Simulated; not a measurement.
# 1T-BiTeBr monolayer in a perpendicular field

Wanted: the out-of-plane response of the 1T-BiTeBr monolayer. A positive field points along +c.

Main program and level: unnamed code; plane-wave DFT, PBE-D3(BJ), built-in PAW (set soft_1); PAW set soft_1.

## (1) The structure

The cell holds 3 atoms: 1 Br, 1 Bi and 1 Te. Cell: a = 4.296 Å, b = 4.296 Å, c = 37.211 Å, α = 90.0°, β = 90.0°, γ = 120.0°. Vacuum lies along c.

## (2) Relaxation

The starting cell is a guess, so the in-plane lattice and the atoms are relaxed first, with the slab cut off from its images along the normal.

Contents of input.yaml:

```yaml
crystal:
  lattice:
    - [4.2965, 0.0, 0.0]
    - [-2.14825, 3.7208781474, 0.0]
    - [0.0, 0.0, 37.210823101]
  atoms:
    - { symbol: Br, position: [0.6666666667, 0.3333333333, 0.458200023] }
    - { symbol: Bi, position: [0.0, 0.0, 0.4975467942] }
    - { symbol: Te, position: [0.3333333333, 0.6666666667, 0.541799977] }
  periodic: [true, true, false]
kpoints:
  mp_grid: { grid: [12, 12, 1] }
hamiltonian:
  xc: pbe
  dispersion: d3bj
  pseudopotentials: { kind: paw, paw: { folder: soft_1 } }
scf:
  occupations: { method: fermi_dirac, width: 0.05 }
  convergence: { dr2_threshold: 1.0e-09 }
relax:
  f_tol: 0.004
  max_steps: 90
  cell: {}
output:
  write_potential: true
  write_density: true
  volumetric_format: npy
```

On the command line:

```
> dft run input.yaml --threads 2 --pin off --max-ram 3072MiB --backend cpu --events-out ev --progress --plain --runs-dir out
```

Numbers of over 12 decimals in the logs are rounded to 6 here.

The program printed:

```text
Warning: relax.cell: scf.convergence.dr2_threshold = 1e-9 eV is looser than the 1.7452648399e-10 eV advised for a relaxation that steers and ends on the stress (1e-10 eV for each atom of the cell: 3, times the square of relax.cell.stress_2d_tol = 0.05 N/m over 13.1 Å (the atoms' height at the walk's start and 5 Å past either face), 3.814e-2 GPa, over a crystal's default 0.05). What an SCF threshold leaves in a stress goes as its square root, and in the free energy as the threshold itself, and one threshold admits the most on a small cell: [figures from the program's tests cut] Set scf.convergence.dr2_threshold to 1.7452648399e-10 eV or tighter. [rest of the remark cut]
Engine: dft, aarch64-unknown-linux-gnu
Pseudopotentials: kind: paw
Pseudopotential: Br, paw, valence charge 7, recommended cutoff 420 eV (normal), soft_1/Br.paw
Pseudopotential: Bi, paw, valence charge 15, recommended cutoff 420 eV (normal), soft_1/Bi.paw
Pseudopotential: Te, paw, valence charge 16, recommended cutoff 420 eV (normal), soft_1/Te.paw
Functional definition: PBE
  parameter kappa = 0.804
  parameter beta = 0.066725
  exchange = pbe_x(kappa = kappa, mu = beta*pi^2/3)
  correlation = pbe_c(beta = beta)
Crystal: 3 atoms, lattice volume = 594.880 Å³
Basis set: ecut = 420 eV, 11567 PW (Γ), exchange–correlation on 60×60×500 points (8 copies of the dense FFT grid, shifted against one another)
Bands: 23, of which v1, the nominal top of the filled ones, is band 19 counted from 1 (18 counted from 0)
Symmetry: 6 space group operations
Space group: P3m1 (ITA 156), of the structure as read, at distance tolerance 8.4e-5 Å
k-points: 19 of 144 (time reversal used)
Non-local potential: Br, projectors of the file, l = 0: 2, l = 1: 2, l = 2: 2
Non-local potential: Bi, projectors of the file, l = 0: 2, l = 1: 2, l = 2: 2, l = 3: 1
Non-local potential: Te, projectors of the file, l = 0: 2, l = 1: 2, l = 2: 2, l = 3: 1
PAW form: soft (Blöchl's): semilocal exchange-correlation on the pseudo side does not see the compensation charge
PAW one-centre angular grid: Br, 110 points (default); XC on 64 Gauss nodes
PAW one-centre angular grid: Bi, 590 points (default); XC on 64 Gauss nodes
PAW one-centre angular grid: Te, 590 points (default); XC on 64 Gauss nodes
Initial density: superposition of atomic densities (neutral atoms: chi_scale 0, normalization atom)
Initial wavefunctions: pseudopotential atomic-orbital guess
Functional: x = pbe(κ = 0.804, μ = 0.219515), c = pbe(β = 0.066725)
iter 1 solved again at ethr=2.94e-3 eV; its pass at ethr=3.10e-3 eV (dr2=1.12e0 eV) is discarded
SCF iter   1: F=—  HF=-22164.630032 eV  |F-HF|=—  |Δ(HF+E_count)|=         —  Δρ=8.85e-3  dr2=1.10e0  ethr=2.94e-3  ⟨swp⟩=1.0  Hψ=4267  notcnv=0
preconditioner: auto → Resta (q_TF=auto, 1.725 Å⁻¹)  ε∞=1.5  [insulator: Δε(μ)=1.684 eV  Ē_g=8.277 eV  σ=0.050 eV  W_gap=1.00  n_scr=50 (ndim 8)  ℏωp=6.1 eV  f_vac=0.805  D(μ)=0.00/eV (n_scr^D=0)  ε∞_Penn≈1.5  vacuum switching on, ρ_ref=5.0e-3 e/Å³]
SCF iter   2: F=—  HF=-22164.486299 eV  |F-HF|=—  |Δ(HF+E_count)|=   1.44e-1  Δρ=4.63e-3  dr2=1.11e0  ethr=2.89e-3  ⟨swp⟩=4.3  Hψ=1103  notcnv=0
SCF iter   3: F=—  HF=-22164.464120 eV  |F-HF|=—  |Δ(HF+E_count)|=   2.22e-2  Δρ=4.09e-3  dr2=8.54e-1  ethr=2.89e-3  ⟨swp⟩=4.5  Hψ=1046  notcnv=0
SCF iter   4: F=—  HF=-22164.391982 eV  |F-HF|=—  |Δ(HF+E_count)|=   7.21e-2  Δρ=2.23e-3  dr2=1.49e-1  ethr=2.25e-3  ⟨swp⟩=2.5  Hψ=595  notcnv=0
SCF iter   5: F=—  HF=-22164.380130 eV  |F-HF|=—  |Δ(HF+E_count)|=   1.19e-2  Δρ=5.33e-4  dr2=2.65e-3  ethr=3.91e-4  ⟨swp⟩=4.3  Hψ=759  notcnv=0  defer=1
SCF iter   6: F=—  HF=-22164.380590 eV  |F-HF|=—  |Δ(HF+E_count)|=   4.61e-4  Δρ=1.67e-4  dr2=1.15e-4  ethr=6.98e-6  ⟨swp⟩=3.8  Hψ=1015  notcnv=0  defer=1
SCF iter   7: F=—  HF=-22164.380641 eV  |F-HF|=—  |Δ(HF+E_count)|=   5.10e-5  Δρ=6.33e-5  dr2=6.46e-5  ethr=3.02e-7  ⟨swp⟩=3.5  Hψ=1013  notcnv=0
SCF iter   8: F=—  HF=-22164.380642 eV  |F-HF|=—  |Δ(HF+E_count)|=   1.17e-6  Δρ=2.31e-5  dr2=8.76e-6  ethr=1.70e-7  ⟨swp⟩=2.7  Hψ=753  notcnv=0
SCF iter   9: F=—  HF=-22164.380631 eV  |F-HF|=—  |Δ(HF+E_count)|=   1.09e-5  Δρ=4.35e-6  dr2=1.10e-7  ethr=2.30e-8  ⟨swp⟩=3.1  Hψ=953  notcnv=0
SCF iter  10: F=—  HF=-22164.380454 eV  |F-HF|=—  |Δ(HF+E_count)|=   1.77e-4  Δρ=6.15e-7  dr2=3.03e-9  ethr=2.89e-10  ⟨swp⟩=3.7  Hψ=1091  notcnv=0
SCF iter  11: F=-22164.380454 eV  HF=-22164.380454 eV  |F-HF|=7.28e-11  |Δ(HF+E_count)|=   3.69e-9  Δρ=1.28e-7  dr2=1.35e-10  ethr=2.63e-12  ⟨swp⟩=12.4  Hψ=3469  notcnv=0
SCF 1 converged in 11 iterations: F = -22164.380454 eV  dr2 = 1.35e-10
  greatest PAW one-centre occupation: 0.998 electrons in one spin orbital (limit 2), on the Te atom at site 2 (counted from 0), in its partial waves of l = 2
relax step   1: F+E_penalty+E_count = -22164.38045421 eV  Δ(F+E_penalty+E_count) = +0.000e0 eV  max|allowed force component| = 1.622e0 eV/Å  Δτ_max = 0.0000 Å  P = +3.278 N/m  Ω = 594.880 Å³  fix = [c, alpha, beta]  reactions: c +0.000 N/m  (11 SCF iters, accepted)
Crystal: 3 atoms, lattice volume = 600.236 Å³
Basis set: ecut = 420 eV, 11699 PW (Γ), exchange–correlation on 60×60×500 points (8 copies of the dense FFT grid, shifted against one another)
Initial density: handed on by an earlier stage of this run
Initial wavefunctions: those handed on with the density
iter 1 solved again at ethr=4.04e-4 eV; its pass at ethr=3.10e-3 eV (dr2=1.53e-1 eV) is discarded
SCF iter   1: F=—  HF=-22164.716307 eV  |F-HF|=—  |Δ(HF+E_count)|=         —  Δρ=2.07e-3  dr2=1.82e-1  ethr=4.04e-4  ⟨swp⟩=2.0  Hψ=3435  notcnv=0
eigensolver tolerance schedule calibrated: the retry pair's looser diagonalisation under-reported the residual by θ = 0.16 (0.18/decade); ethr = c·dr2/N_el runs at the constant in force after the calibration composes with the one it found (an armed cap, an earlier calibration), c = 3.1e-2
preconditioner: auto → Resta (q_TF=auto, 1.722 Å⁻¹)  ε∞=1.6  [insulator: Δε(μ)=1.597 eV  Ē_g=7.750 eV  σ=0.050 eV  W_gap=1.00  n_scr=50 (ndim 8)  ℏωp=6.1 eV  f_vac=0.799  D(μ)=0.00/eV (n_scr^D=0)  ε∞_Penn≈1.6  vacuum switching on, ρ_ref=4.4e-3 e/Å³]
SCF iter   2: F=—  HF=-22164.769058 eV  |F-HF|=—  |Δ(HF+E_count)|=   5.28e-2  Δρ=3.45e-3  dr2=8.41e-1  ethr=1.50e-4  ⟨swp⟩=5.6  Hψ=1328  notcnv=0  recentre
SCF iter   3: F=—  HF=-22164.695814 eV  |F-HF|=—  |Δ(HF+E_count)|=   7.32e-2  Δρ=1.19e-3  dr2=3.30e-2  ethr=1.50e-4  ⟨swp⟩=5.8  Hψ=1116  notcnv=0
SCF iter   4: F=—  HF=-22164.691953 eV  |F-HF|=—  |Δ(HF+E_count)|=   3.86e-3  Δρ=4.35e-4  dr2=7.46e-4  ethr=2.73e-5  ⟨swp⟩=2.7  Hψ=735  notcnv=0
[...]
SCF iter   5: F=—  HF=-22164.712311 eV  |F-HF|=—  |Δ(HF+E_count)|=   5.03e-6  Δρ=4.72e-5  dr2=8.96e-6  ethr=3.32e-7  ⟨swp⟩=3.1  Hψ=754  notcnv=0
SCF iter   6: F=—  HF=-22164.712307 eV  |F-HF|=—  |Δ(HF+E_count)|=   3.39e-6  Δρ=1.74e-5  dr2=1.37e-6  ethr=2.36e-8  ⟨swp⟩=3.0  Hψ=811  notcnv=0
SCF iter   7: F=—  HF=-22164.712129 eV  |F-HF|=—  |Δ(HF+E_count)|=   1.78e-4  Δρ=2.62e-6  dr2=4.25e-8  ethr=3.61e-9  ⟨swp⟩=2.9  Hψ=752  notcnv=0
SCF iter   8: F=—  HF=-22164.712129 eV  |F-HF|=—  |Δ(HF+E_count)|=   2.25e-8  Δρ=7.11e-7  dr2=2.31e-9  ethr=1.12e-10  ⟨swp⟩=2.9  Hψ=881  notcnv=0
SCF iter   9: F=-22164.712129 eV  HF=-22164.712129 eV  |F-HF|=1.42e-10  |Δ(HF+E_count)|=   3.51e-9  Δρ=1.07e-7  dr2=9.59e-11  ethr=2.63e-12  ⟨swp⟩=11.5  Hψ=3281  notcnv=0
SCF 3 converged in 9 iterations: F = -22164.712129 eV  dr2 = 9.59e-11
relax step   3: F+E_penalty+E_count = -22164.71212891 eV  Δ(F+E_penalty+E_count) = -2.022e-2 eV  max|allowed force component| = 1.626e-1 eV/Å  Δτ_max = 0.0648 Å  P = -0.357 N/m  Ω = 599.543 Å³  energy of the carried Pulay correction = -7.291e-5 eV  fix = [c, alpha, beta]  reactions: c -0.000 N/m  (9 SCF iters, accepted)
[...]
relax step   4: F+E_penalty+E_count = -22164.71554140 eV  Δ(F+E_penalty+E_count) = -3.412e-3 eV  max|allowed force component| = 4.185e-2 eV/Å  Δτ_max = 0.0164 Å  P = -0.259 N/m  Ω = 595.426 Å³  energy of the carried Pulay correction = -8.565e-6 eV  fix = [c, alpha, beta]  reactions: c -0.000 N/m  (8 SCF iters, accepted)
[...]
relax step   5: F+E_penalty+E_count = -22164.71718786 eV  Δ(F+E_penalty+E_count) = -1.646e-3 eV  max|allowed force component| = 2.182e-2 eV/Å  Δτ_max = 0.0146 Å  P = -0.052 N/m  Ω = 588.980 Å³  energy of the carried Pulay correction = +9.309e-5 eV  fix = [c, alpha, beta]  reactions: c -0.000 N/m  (9 SCF iters, accepted)
[...]
relax step   6: F+E_penalty+E_count = -22164.71727859 eV  Δ(F+E_penalty+E_count) = -9.073e-5 eV  max|allowed force component| = 6.039e-3 eV/Å  Δτ_max = 0.0013 Å  P = -0.007 N/m  Ω = 587.889 Å³  energy of the carried Pulay correction = +1.104e-4 eV  fix = [c, alpha, beta]  reactions: c -0.000 N/m  (7 SCF iters, accepted)
[...]
relax step   7: F+E_penalty+E_count = -22164.71728326 eV  Δ(F+E_penalty+E_count) = -4.672e-6 eV  max|allowed force component| = 9.048e-5 eV/Å  Δτ_max = 0.0005 Å  P = +0.000 N/m  Ω = 587.779 Å³  energy of the carried Pulay correction = +1.122e-4 eV  fix = [c, alpha, beta]  reactions: c +0.000 N/m  (5 SCF iters, accepted)
Initial wavefunctions: pseudopotential atomic-orbital guess (no wavefunctions were taken with the density)
iter 1 solved again at ethr=2.08e-6 eV; its pass at ethr=3.10e-3 eV (dr2=7.92e-4 eV) is discarded
SCF iter   1: F=—  HF=-22164.717352 eV  |F-HF|=—  |Δ(HF+E_count)|=         —  Δρ=4.81e-6  dr2=7.14e-8  ethr=2.08e-6  ⟨swp⟩=4.8  Hψ=5308  notcnv=0
eigensolver tolerance schedule: the retry pair's looser diagonalisation over-reported the residual by 11083.63 of it (diagonalisation noise at an unbounded share of the residual, at the tolerance the schedule requests for it); recorded, not acted on — ethr = c·dr2/N_el stays at c = 1.0e-1
preconditioner: auto → Resta (q_TF=auto, 1.728 Å⁻¹)  ε∞=1.6  [insulator: Δε(μ)=1.741 eV  Ē_g=8.719 eV  σ=0.050 eV  W_gap=1.00  n_scr=38 (ndim 8)  ℏωp=6.5 eV  f_vac=0.796  D(μ)=0.00/eV (n_scr^D=0)  ε∞_Penn≈1.6  vacuum switching on, ρ_ref=5.5e-3 e/Å³]
SCF iter   2: F=—  HF=-22164.717175 eV  |F-HF|=—  |Δ(HF+E_count)|=   1.77e-4  Δρ=2.80e-6  dr2=5.53e-8  ethr=1.88e-10  ⟨swp⟩=5.8  Hψ=1623  notcnv=0
SCF iter   3: F=—  HF=-22164.717175 eV  |F-HF|=—  |Δ(HF+E_count)|=   8.78e-9  Δρ=1.72e-6  dr2=1.39e-8  ethr=1.46e-10  ⟨swp⟩=2.8  Hψ=814  notcnv=0
SCF iter   4: F=—  HF=-22164.717175 eV  |F-HF|=—  |Δ(HF+E_count)|=   7.71e-9  Δρ=1.23e-6  dr2=6.40e-8  ethr=3.65e-11  ⟨swp⟩=3.3  Hψ=907  notcnv=0  recentre
SCF iter   5: F=—  HF=-22164.717175 eV  |F-HF|=—  |Δ(HF+E_count)|=   3.79e-9  Δρ=3.79e-7  dr2=1.63e-9  ethr=3.65e-11  ⟨swp⟩=3.0  Hψ=731  notcnv=0
SCF iter   6: F=-22164.717175 eV  HF=-22164.717175 eV  |F-HF|=2.55e-11  |Δ(HF+E_count)|=  2.00e-10  Δρ=1.41e-7  dr2=1.05e-10  ethr=2.63e-12  ⟨swp⟩=16.2  Hψ=3656  notcnv=0
SCF 8 converged in 6 iterations: F = -22164.717175 eV  dr2 = 1.05e-10
relax step   8: F+E_penalty+E_count = -22164.71717500 eV  Δ(F+E_penalty+E_count) = +1.083e-4 eV  max|allowed force component| = 1.146e-4 eV/Å  Δτ_max = 0.0000 Å  P = -0.000 N/m  Ω = 587.779 Å³  fix = [c, alpha, beta]  reactions: c -0.000 N/m  stress off target by 2.35e-4 N/m on what of the cell is left free  SCF on the basis re-selected at this cell (its energy is not comparable with the rows above)  (6 SCF iters)
basis re-selected at this cell: Δ(F+E_penalty+E_count) = +1.083e-4 eV, ΔP = -0.000 N/m vs the last step (what re-selecting the basis moved, of the pressure what is left beyond the Pulay correction that the steps carried, after the strain that the cell walked since its last selection, with what the two solves' SCF thresholds leave and, on support functions, any second-order correction that the steps lacked; it is no m [...]
WARN: The output density's exchange-correlation potential varies sharply where the density is thin. Do not read a vacuum level from v_tot or v_xc, or from such a field of the output density. On a cell that repeats whose density bears no net charge and no dipole along the vacuum's axis use v_es (v_loc + v_h of the components); under efield.dipole_correction with no amplitude use v_es + v_field, which holds any externa [...]
SCF converged after 6 iterations
Free energy (F): -22164.717175 eV
Harris-Foulkes:  -22164.717175 eV  (|F-HF|=2.55e-11)
Internal energy: -22164.717175 eV  (E = F + TS)
E sigma→0 (E₀):  -22164.717175 eV
Fermi energy:    -5.175384 eV
--- Per-component energies (eV) ---
  E_band       = -898.989539
  E_kinetic    = 554.349310
  E_local      = -66701.340792  (includes V_loc(G=0)·N_el)
  E_nonlocal   = 526.068353
  E_hartree    = 32877.848609
  E_xc         = -470.883983
  E_vxc        = -341.363458  (∫ρ·V_xc dr)
  E_paw        = -17645.966323  (= ΣΔE_a)
  E_vpaw       = -692.401475  (= ΣTr[D̂ρ^β])
  E_aug_tail   = 0.000292  (compensation charges beyond the density's cutoff)
  E_ewald      = 28695.956447
  E_disp       = -0.749088  (pairwise vdW)
  E_smearing   = -0.000000  (= −TS)
  E_closure    = -0.000000  (closes the sum)
  Σ components = -22164.717175   (vs F -22164.717175, Δ=0.00e0)
--- Forces (eV/Å), atoms counted from 1 ---
  atom   1  Br     0.00000000     0.00000000     0.00005160
  atom   2  Bi    -0.00000000    -0.00000000    -0.00011386
  atom   3  Te    -0.00000000    -0.00000000     0.00006447
  max |Σ_I F_I| component: 2.21e-6 eV/Å
--- 2D stress c σ (N/m, compression-positive) ---
       -0.000235      -0.000000       0.000000
       -0.000000      -0.000235      -0.000000
        0.000000      -0.000000      -0.000000
  P = ½ c Tr σ = -0.0002 N/m
--- Band table (eV; the first three rows and the last of 19) ---
  k-point 0: bands = [... 15 lower, -7.6161, -6.5156, -6.2603, -6.2603, -4.3752, -3.4552, -3.4552, -0.8821]
  k-point 1: bands = [... 15 lower, -7.6837, -6.8011, -6.3221, -6.1942, -4.0286, -3.4765, -3.3435, -0.7891]
  k-point 2: bands = [... 15 lower, -7.8605, -7.1912, -6.4643, -6.1474, -3.8843, -3.0886, -2.9857, -0.5772]
  k-point 18: bands = [... 15 lower, -9.1584, -7.4404, -7.1132, -6.5887, -3.1585, -2.3295, -2.0705, 1.1109]
  the weakly bound empty levels are not read free of the cell's end (no_gap_told)
--- Relaxed structure (7 steps of the walk, 7 accepted, 1 SCFs on fresh bases) ---
  F+E_penalty+E_count = -22164.71717500 eV   max|allowed force component| = 1.146e-4 eV/Å   (the final SCF, on the basis selected at the relaxed cell)
  cell:  # Å, volume = 587.7792 Å³
    - [4.270780, 0.0, 0]
    - [-2.135390, 3.698604, 0]
    - [0, 0, 37.210823101]
  atoms:
    - { symbol: Br, position: [0.666667, 0.333333, 0.450394] }
    - { symbol: Bi, position: [0, 0, 0.499751] }
    - { symbol: Te, position: [0.333333, 0.666667, 0.547403] }
```

Wall time 98 s (2 threads of Arm Neoverse V2, shared host); peak memory 0.76 GiB; 3.2 min of CPU time.

The steps of the relaxation:

```
step  energy less that of the first step (eV)  largest force component (eV/Å)  volume (Å³)
   1                                   0.0000                          1.6219       594.88
   2                                  -0.3115                          0.4037       600.24
   3                                  -0.3317                          0.1626       599.54
   4                                  -0.3351                          0.0418       595.43
   5                                  -0.3367                          0.0218       588.98
   6                                  -0.3368                          0.0060       587.89
   7                                  -0.3368                          0.0001       587.78
  8*                                  -0.3367                          0.0001       587.78
```

Relaxation steps marked * repeat the geometry before them on a plane-wave basis chosen anew for their cell, so energy and pressure can jump there.

Forces are held to the 6 operations that the run works with; a distortion that breaks them can't arise in this run.

| cell as run | before | after | change |
| --- | --- | --- | --- |
| a (Å) | 4.296 | 4.271 | -0.6 % |
| b (Å) | 4.296 | 4.271 | -0.6 % |

The atoms that moved most (Å, along periodic axes as changes of fractional coordinates times the final cell, across vacuum about the mean position):

| atom | dx | dy | dz | length |
| --- | --- | --- | --- | --- |
| Br1 | 0.000 | 0.000 | -0.290 | 0.290 |
| Te3 | 0.000 | 0.000 | 0.208 | 0.208 |
| Bi2 | 0.000 | 0.000 | 0.082 | 0.082 |

Final coordinates:

```xyz
3
Lattice="4.2708 0.0000 0.0000 -2.1354 3.6986 0.0000 0.0000 0.0000 37.2108" Properties=species:S:1:pos:R:3
Br    2.1354    1.2329   16.7595
Bi    0.0000    0.0000   18.5961
Te    0.0000    2.4657   20.3693
```

The lattice constant a goes from 4.296 to 4.271 Å.

(Continued in part 2 of 2.)

[Logs are printed without paths, hosts, clocks, repeated set-up lines and the standing remarks that a program may print on its own settings, such as how far it seeks lower states.]

[Hosts, paths, dates, database ids (printed as entryN), source tags and the programs' standing remarks are cut or masked in the printed files.]

[Maps of the electrostatic potential energy from the program leave out the sawtooth potential of an applied field or a dipole correction, so their vacuum need not be flat; planar profiles and work functions include it.]
